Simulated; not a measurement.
# Barriers and T(E) in SiC/ZrN, part 3 of 5

Is SiC/ZrN a contact for electrons or for holes? The semiconductor is SiC zinc blende(111), undoped, with its far face capped by hydrogen, and the metal is ZrN rock salt(111), in direct contact. After relaxation the nearest pair at the metal is N–Si at 1.75 Å, along the normal. The common net has a side of 3.097 Å, which strains the semiconductor by +0.0 % and the metal by -4.8 %, against typed lattice constants near PBE's. The first steps treat the bulk crystals alone.

PBE DFT, plane waves, PAW files (the session's first sound run).

So far. Step 4 (Relaxation): The largest force component on a free atom ends at 0.024 eV/Å. The work functions of the outer faces are 3.47 and 7.22 eV.

## Step 5: The contact's transmission, atomic planes in the barrier 6, gap between the electrodes 9.33 Å

This step: PBE DFT, plane waves, PAW files; ballistic transmission by layer matching between semi-infinite leads.

System of this step: SiC/ZrN. The cell holds 45 atoms: 13 C, 13 Si, 9 N, 9 Zr and 1 H. Cell: a = 3.097 Å, b = 3.097 Å, c = 84.977 Å, α = 90.0°, β = 90.0°, γ = 120.0°. Regions: left electrode, 20 atoms (10 C and 10 Si); barrier, 6 atoms (3 C and 3 Si); right electrode, 18 atoms (9 N and 9 Zr). Vacuum lies along c.

The semiconductor is one lead and the metal the other. The lead's open channels mark its band edges against the Fermi level.

Contents of input.yaml:

```yaml
crystal:
  lattice:
    - [3.097, 0.0, 0.0]
    - [-1.5485, 2.6820806755, 0.0]
    - [0.0, 0.0, 84.9772554298]
  atoms:
    - { symbol: C, position: [0.66666667, 0.33333333, 0.1776946069] }
    - { symbol: Si, position: [0.0, 0.0, 0.1851331778] }
    - { symbol: C, position: [0.0, 0.0, 0.2074516568] }
    - { symbol: Si, position: [0.33333333, 0.66666667, 0.2148902277] }
    - { symbol: C, position: [0.33333333, 0.66666667, 0.2372087067] }
    - { symbol: Si, position: [0.66666667, 0.33333333, 0.2446472776] }
    - { symbol: C, position: [0.66666667, 0.33333333, 0.2669657566] }
    - { symbol: Si, position: [0.0, 0.0, 0.2744043275] }
    - { symbol: C, position: [0.0, 0.0, 0.2967228065] }
    - { symbol: Si, position: [0.33333333, 0.66666667, 0.3041613774] }
    - { symbol: C, position: [0.33333333, 0.66666667, 0.3264798564] }
    - { symbol: Si, position: [0.66666667, 0.33333333, 0.3339184273] }
    - { symbol: C, position: [0.66666667, 0.33333333, 0.3562369064] }
    - { symbol: Si, position: [0.0, 0.0, 0.3636754772] }
    - { symbol: C, position: [0.0, 0.0, 0.3859939563] }
    - { symbol: Si, position: [0.33333333, 0.66666667, 0.3934325271] }
    - { symbol: C, position: [0.33333333, 0.66666667, 0.4157510062] }
    - { symbol: Si, position: [0.66666667, 0.33333333, 0.423189577] }
    - { symbol: C, position: [0.66666667, 0.33333333, 0.4455020334] }
    - { symbol: Si, position: [0.0, 0.0, 0.4529427314] }
    - { symbol: C, position: [0.0, 0.0, 0.4752586144] }
    - { symbol: Si, position: [0.33333333, 0.66666667, 0.4826964006] }
    - { symbol: C, position: [0.33333333, 0.66666667, 0.5050131246] }
    - { symbol: Si, position: [0.66666667, 0.33333333, 0.5124542416] }
    - { symbol: C, position: [0.66666667, 0.33333333, 0.5347889162] }
    - { symbol: Si, position: [0.0, 0.0, 0.5421230024] }
    - { symbol: "N", position: [0.0, 0.0, 0.5627518991] }
    - { symbol: Zr, position: [0.33333333, 0.66666667, 0.5771223087] }
    - { symbol: "N", position: [0.66666667, 0.33333333, 0.5918865717] }
    - { symbol: Zr, position: [0.0, 0.0, 0.6081108025] }
    - { symbol: "N", position: [0.33333333, 0.66666667, 0.6243350333] }
    - { symbol: Zr, position: [0.66666667, 0.33333333, 0.6405592641] }
    - { symbol: "N", position: [0.0, 0.0, 0.6567834948] }
    - { symbol: Zr, position: [0.33333333, 0.66666667, 0.6730077256] }
    - { symbol: "N", position: [0.66666667, 0.33333333, 0.6892319564] }
    - { symbol: Zr, position: [0.0, 0.0, 0.7054561871] }
    - { symbol: "N", position: [0.33333333, 0.66666667, 0.7216804179] }
    - { symbol: Zr, position: [0.66666667, 0.33333333, 0.7379046487] }
    - { symbol: "N", position: [0.0, 0.0, 0.7541288795] }
    - { symbol: Zr, position: [0.33333333, 0.66666667, 0.7703531102] }
    - { symbol: "N", position: [0.66666667, 0.33333333, 0.786577341] }
    - { symbol: Zr, position: [0.0, 0.0, 0.8028015718] }
    - { symbol: "N", position: [0.33333333, 0.66666667, 0.8190258026] }
    - { symbol: Zr, position: [0.66666667, 0.33333333, 0.8352500333] }
    - { symbol: H, position: [0.66666667, 0.33333333, 0.1647499667] }
kpoints:
  mp_grid: { grid: [12, 12, 1] }
scf:
  occupations: { method: fermi_dirac, width: 0.1 }
  max_iter: 150
hamiltonian:
  xc: pbe
efield:
  axis: 3
  dipole_correction: true
output:
  transmission:
    kmesh: [18, 18]
    e_range: [-2.5, 2.5]
    de: 0.05
    leads: [[8, 10], [35, 37]]
  dos: { projected: true, e_range: [-6, 5], de: 0.05 }
  write_potential: true
  write_density: true
  volumetric_format: npy
  elf: true
```

Started as:

```console
$ dft run input.yaml --threads 4 --pin off --max-ram 12288MiB --backend cpu --events-out ev --progress --plain --runs-dir out
```

Numbers of over 12 decimals in the logs are rounded to 6 here.

Output:

```text
[...]
Crystal: 45 atoms, lattice volume = 705.855 Å³
Basis set: ecut = 420 eV, 13747 PW (Γ)
Bands: 174, of which v1, the nominal top of the filled ones, is band 129 counted from 1 (128 counted from 0)
Symmetry: 6 space group operations
[...]
k-points: 19 of 144 (time reversal used)
[...]
SCF iter   1: F=—  HF=-52687.815317 eV  |F-HF|=—  |Δ(HF+E_count)|=         —  Δρ=9.52e-3  dr2=9.15e1  ethr=1.77e-3  p=-0.110 e·Å  D=-2.82e-2 V/Å  ΔV_dip=2.40 eV  dr2_dipole=2.26e1  V_vac-E_F(+/−)=5.60/3.20 eV  ⟨swp⟩=8.7  Hψ=17502  notcnv=0  defer=217
[...]
SCF iter  18: F=-52687.339222 eV  HF=-52687.339222 eV  |F-HF|=1.04e-8  |Δ(HF+E_count)|=   1.09e-8  Δρ=1.17e-6  dr2=2.17e-8  ethr=3.88e-11  p=-0.045 e·Å  D=-1.15e-2 V/Å  ΔV_dip=0.98 eV  dr2_dipole=2.26e-9  V_vac-E_F(+/−)=4.50/3.52 eV  ⟨swp⟩=32.4  Hψ=15154  notcnv=0
the search or the solves at the SCF's close may have found levels that the self-consistency loop had missed (the run counts none). By its estimate they hold under 1e-12 electrons; where the run keeps them, the occupations were computed again with them
SCF 1 converged in 18 iterations: F = -52687.339222 eV  dr2 = 2.17e-8
[...]
transmission: 204 of 2035 steps passed
transmission: 408 of 2035 steps passed
[...]
transmission: 2035 of 2035 steps passed
WARN: The output density's exchange-correlation potential varies sharply where the density is thin. Do not read a vacuum level from v_tot or v_xc, or from such a field of the output density. On a cell that repeats whose density bears no net charge and no dipole along the vacuum's axis use v_es (v_loc + v_h of the components); under efield.dipole_correction with no amplitude use v_es + v_field, which holds any externa [...]
SCF converged after 18 iterations
Free energy (F): -52687.339222 eV
[...]
Internal energy: -52687.114661 eV  (E = F + TS)
E sigma→0 (E₀):  -52687.226942 eV
Entropy (-TS):   -0.224561 eV (-4.990 meV/atom)
Fermi energy:    8.012287 eV
Dipole field:    D = -0.011469 V/Å  (p = -0.044737 e·Å, saw-weighted, corrected)
Work function:   Φ+ = 4.4948 eV   Φ− = 3.5203 eV
[...]
--- Band table (eV; the first three rows and the last of 19) ---
  k-point 0: bands = [... 125 lower, 7.3769, 7.4510, 7.7719, 8.0450, 8.0450, 8.2304, 8.2907, 8.2907, ... 41 higher]
  k-point 1: bands = [... 125 lower, 7.3078, 7.4625, 7.6645, 7.9287, 8.1379, 8.2239, 8.3076, 8.4524, ... 41 higher]
  k-point 2: bands = [... 125 lower, 7.0605, 7.1090, 7.4166, 7.8232, 8.0458, 8.3638, 8.5493, 8.7649, ... 41 higher]
  k-point 18: bands = [... 125 lower, 7.9870, 8.9702, 9.0169, 9.0183, 9.1152, 9.1591, 9.1592, 9.4610, ... 41 higher]
--- Transmission ---
  basis      : 73 plane waves across, 55 finite elements along
  points     : 37, standing for a mesh of 18 x 18
  energies   : 101 from -2.500000 to 2.500000 eV about the Fermi level, 0.050000 eV apart; the leads are filled to 0.000000 eV, and channels, transmission and decay are at 0.000000 eV
  crystal 0  : C1Si1, at the sites [8, 10], period 2.5287 Å, over 32.87 Å; its Hamiltonian steps by up to 2.2 meV
    offset         : up to 0.0000 Å between an atom of the period and one for which it stands
    channels       : 0.000000e0 a spin
    conductance    : none, the energies end too early or step too widely for 300 K: set another output.transmission.e_range or a lower de, or, where they end at an eighth of basis.ecutwfc, a higher one
    slowest decay  : 0.1809 /Å at (0.0000, 0.0000)
  crystal 1  : Zr1N1, at the sites [35, 37], period 2.7574 Å, over 22.06 Å; its Hamiltonian steps by up to 22.1 meV
[...]
channels       : 1.129630e0 a spin
[...]
slowest decay  : 0.0802 /Å at (0.2778, 0.2778)
  junction   : crystal 0 to crystal 1, 31.54 to 59.77 Å
    transmission   : 0.000000e0 a spin
[...]
```

The job ended after 6.1 min (4 threads of Arm Neoverse V1, shared host; peak memory 4.1 GiB; 24 min of CPU time).

Numbers from this step:

```yaml
free_energy: -52687.3392 eV
fermi_energy: 8.012 eV
level_to_which_the_leads_are_filled: 0 eV from the Fermi level
transmission_at_the_fermi_level_a_spin_zone_mean: 0
channels_of_the_lower_lead: 0
channels_of_the_upper_lead: 1.130
potential_step_in_the_lower_lead: 2.2 meV
potential_step_in_the_upper_lead: 22.1 meV
work_function_upper_face: 4.495 eV
work_function_lower_face: 3.520 eV
dipole_moment: -0.04474 e·Å
dipole_field: -0.01147 V/Å
```

One spin. Table of transmission, zone mean by energy, zero at the Fermi level:

```tsv
energy (eV)	transmission, zone mean
-2.50	0.165
-2.35	0.194
-2.25	0.214
-2.15	0.245
-2.10	0.208
-1.95	0.246
-1.90	0.246
-1.80	0.199
-1.70	0.132
-1.55	0.0924
-1.40	0.0595
-1.30	0.0497
-1.15	0.0395
-1.00	0.0277
-0.90	0.0159
-0.75	0.00225
-0.60	0
-0.45	0
-0.35	0
-0.20	0
-0.05	0
0.00	0
0.05	0
0.20	0
0.35	0
0.45	0
0.60	0
0.75	6.6e-4
0.90	0.00321
1.00	0.00780
1.15	0.0129
1.30	0.0261
1.40	0.0345
1.55	0.0498
1.70	0.0703
1.80	0.108
1.95	0.151
2.05	0.182
2.10	0.179
2.25	0.119
2.35	0.0914
2.50	0.125
```

One spin. Open channels, zone mean against energy, zero at the Fermi level:

```tsv
energy (eV)	lower lead	upper lead
-2.400	1.58	0.231
-2.200	1.52	0.287
-2.000	1.35	0.417
-1.800	1.17	0.417
-1.600	0.898	0.565
-1.400	0.620	0.620
-1.200	0.472	0.698
-1.000	0.324	0.772
-0.800	0.157	0.920
-0.600	0	0.994
-0.400	0	1.01
-0.200	0	1.09
0.000	0	1.13
0.200	0	1.31
0.400	0	1.48
0.600	0	1.52
0.800	0.00926	1.57
1.000	0.0648	1.59
1.200	0.120	1.5
1.400	0.139	1.65
1.600	0.176	1.69
1.800	0.306	1.69
2.000	0.306	1.77
2.200	0.361	1.90
2.400	0.472	1.90
```

Projected DOS an atom over height of the atomic layer and energy from the Fermi level. Layers: H C Si C Si C Si C Si C Si C Si C Si C Si C Si C Si C Si C Si C Si N Zr N Zr N Zr N Zr N Zr N Zr N Zr N Zr N Zr; projections on atoms miss part of the total, and the computed bands can run out at the top of the range; a column is the mean of 3 neighbouring layers, the last of those left over.

Ten even steps from '_' (0.00 states/eV) to '@' (1.71 states/eV), each cell a mean:
```
....::..::..::....--++--++--==
....::..::..::....--##==**==++
..................::**--**--**
__________________::++::==::++
__________________::++--++--++
__________________::--::==::++
__________________..--::--::==
__________________..::..::..--
__________________..::..::..--
____________________::..::..==
____________________........==
____________________........--
..................__......__::
..::::::::::::--::..________..
::--::--::--::--::--__________
..--::--::--::--::::__________
::--::--::--::--::::__..__..__
..--::--::--::--::--::::::::..
..::::::::::::::::--====--==--
..::..::..::..::::++##@@##@@**
::....::..::..::..**++**++****
......::..::..::..----==--==--
```
Columns: height of the atomic layer (Å) from 14.9 to 69.6 (not evenly spaced); rows upwards: energy from the Fermi level (eV) from -6 to 5.

Valence density in the ca plane at fractional y = 0.333, with atoms of C and Si and N and Zr and H within 0.2 Å of it. It is the smooth field of the valence electrons, not physical close to the nuclei.

Ten even steps from '0' (0.0 e/Å³) to '9' (1.8 e/Å³), each cell a mean:
```
00000000000000000012344210011110001222112354
00000000000000000245797310000000001111235797
00000000000000000399998310000000001100246998
00000000000000000135687310000000001211234786
00000000000000000001244210011110011222112343
00000000000000000000122111123321112221100122
00000000000000000000011111134421112221000111
00000000000000000000122111123321111221101122
```
Columns run along c (16.0 Å, from fractional 0.09 to 0.28 of the cell), rows up along a (3.1 Å). Atoms in or near the plane, at fractional coordinates: C at (0.18, 0.67), Si at (0.24, 0.67), C at (0.27, 0.67), H at (0.16, 0.67).

Electrostatic potential energy in the ca plane at fractional y = 0.333, with atoms of C and Si and N and Zr and H within 0.2 Å of it. With pseudopotentials it is smooth inside the atoms' cores, unlike the true potential.

Ten even steps from '0' (-39 eV) to '9' (12 eV), each cell a mean:
```
99999999999999999999999778899999889998645788
99999999999999999999766104899999999987200376
99999999999999999998304002899999999986000264
99999999999999999999877215899999999997200477
99999999999999999999999888899999889998756789
99999999999999999999999987789988778999888999
99999999999999999999999987789987778999899999
99999999999999999999999987789988788999888999
```
Columns run along c (16.0 Å, from fractional 0.08 to 0.27 of the cell; values clipped at the 3rd and 97th percentile), rows up along a (3.1 Å). Atoms in or near the plane, at fractional coordinates: C at (0.18, 0.67), Si at (0.24, 0.67), H at (0.16, 0.67).

ELF in the ca plane at fractional y = 0.333, with atoms of C and Si and N and Zr and H within 0.2 Å of it. It is the smooth field of the valence electrons, not physical close to the nuclei.

Ten even steps from '0' (0.00 × 1e-1) to '9' (9.95 × 1e-1), each cell a mean:
```
00000000000000136776688731134532125774356788
00000000000001479998646630001110013321488547
00000000000001589999404630000000012123598304
00000000000000379998657730001110024432488657
00000000000000035665688731235542135775346788
00000000000000000012466533468873245775212466
00000000000000000000234324578974345665201233
00000000000000000112467533468863245776212567
```
Columns run along c (16.0 Å, from fractional 0.09 to 0.28 of the cell), rows up along a (3.1 Å). Atoms in or near the plane, at fractional coordinates: C at (0.18, 0.67), Si at (0.24, 0.67), C at (0.27, 0.67), H at (0.16, 0.67).

The semiconductor's channels close between -0.70 and +0.70 eV. In the worse lead the potential repeats within 22 meV, which the program lets pass.

(Continued in part 4 of 5.)

[Logs are printed without paths, hosts, clocks, repeated set-up lines and the standing remarks that a program may print on its own settings, such as how far it seeks lower states.]

[Hosts, paths, dates, database ids (printed as entryN), source tags and the programs' standing remarks are cut or masked in the printed files.]
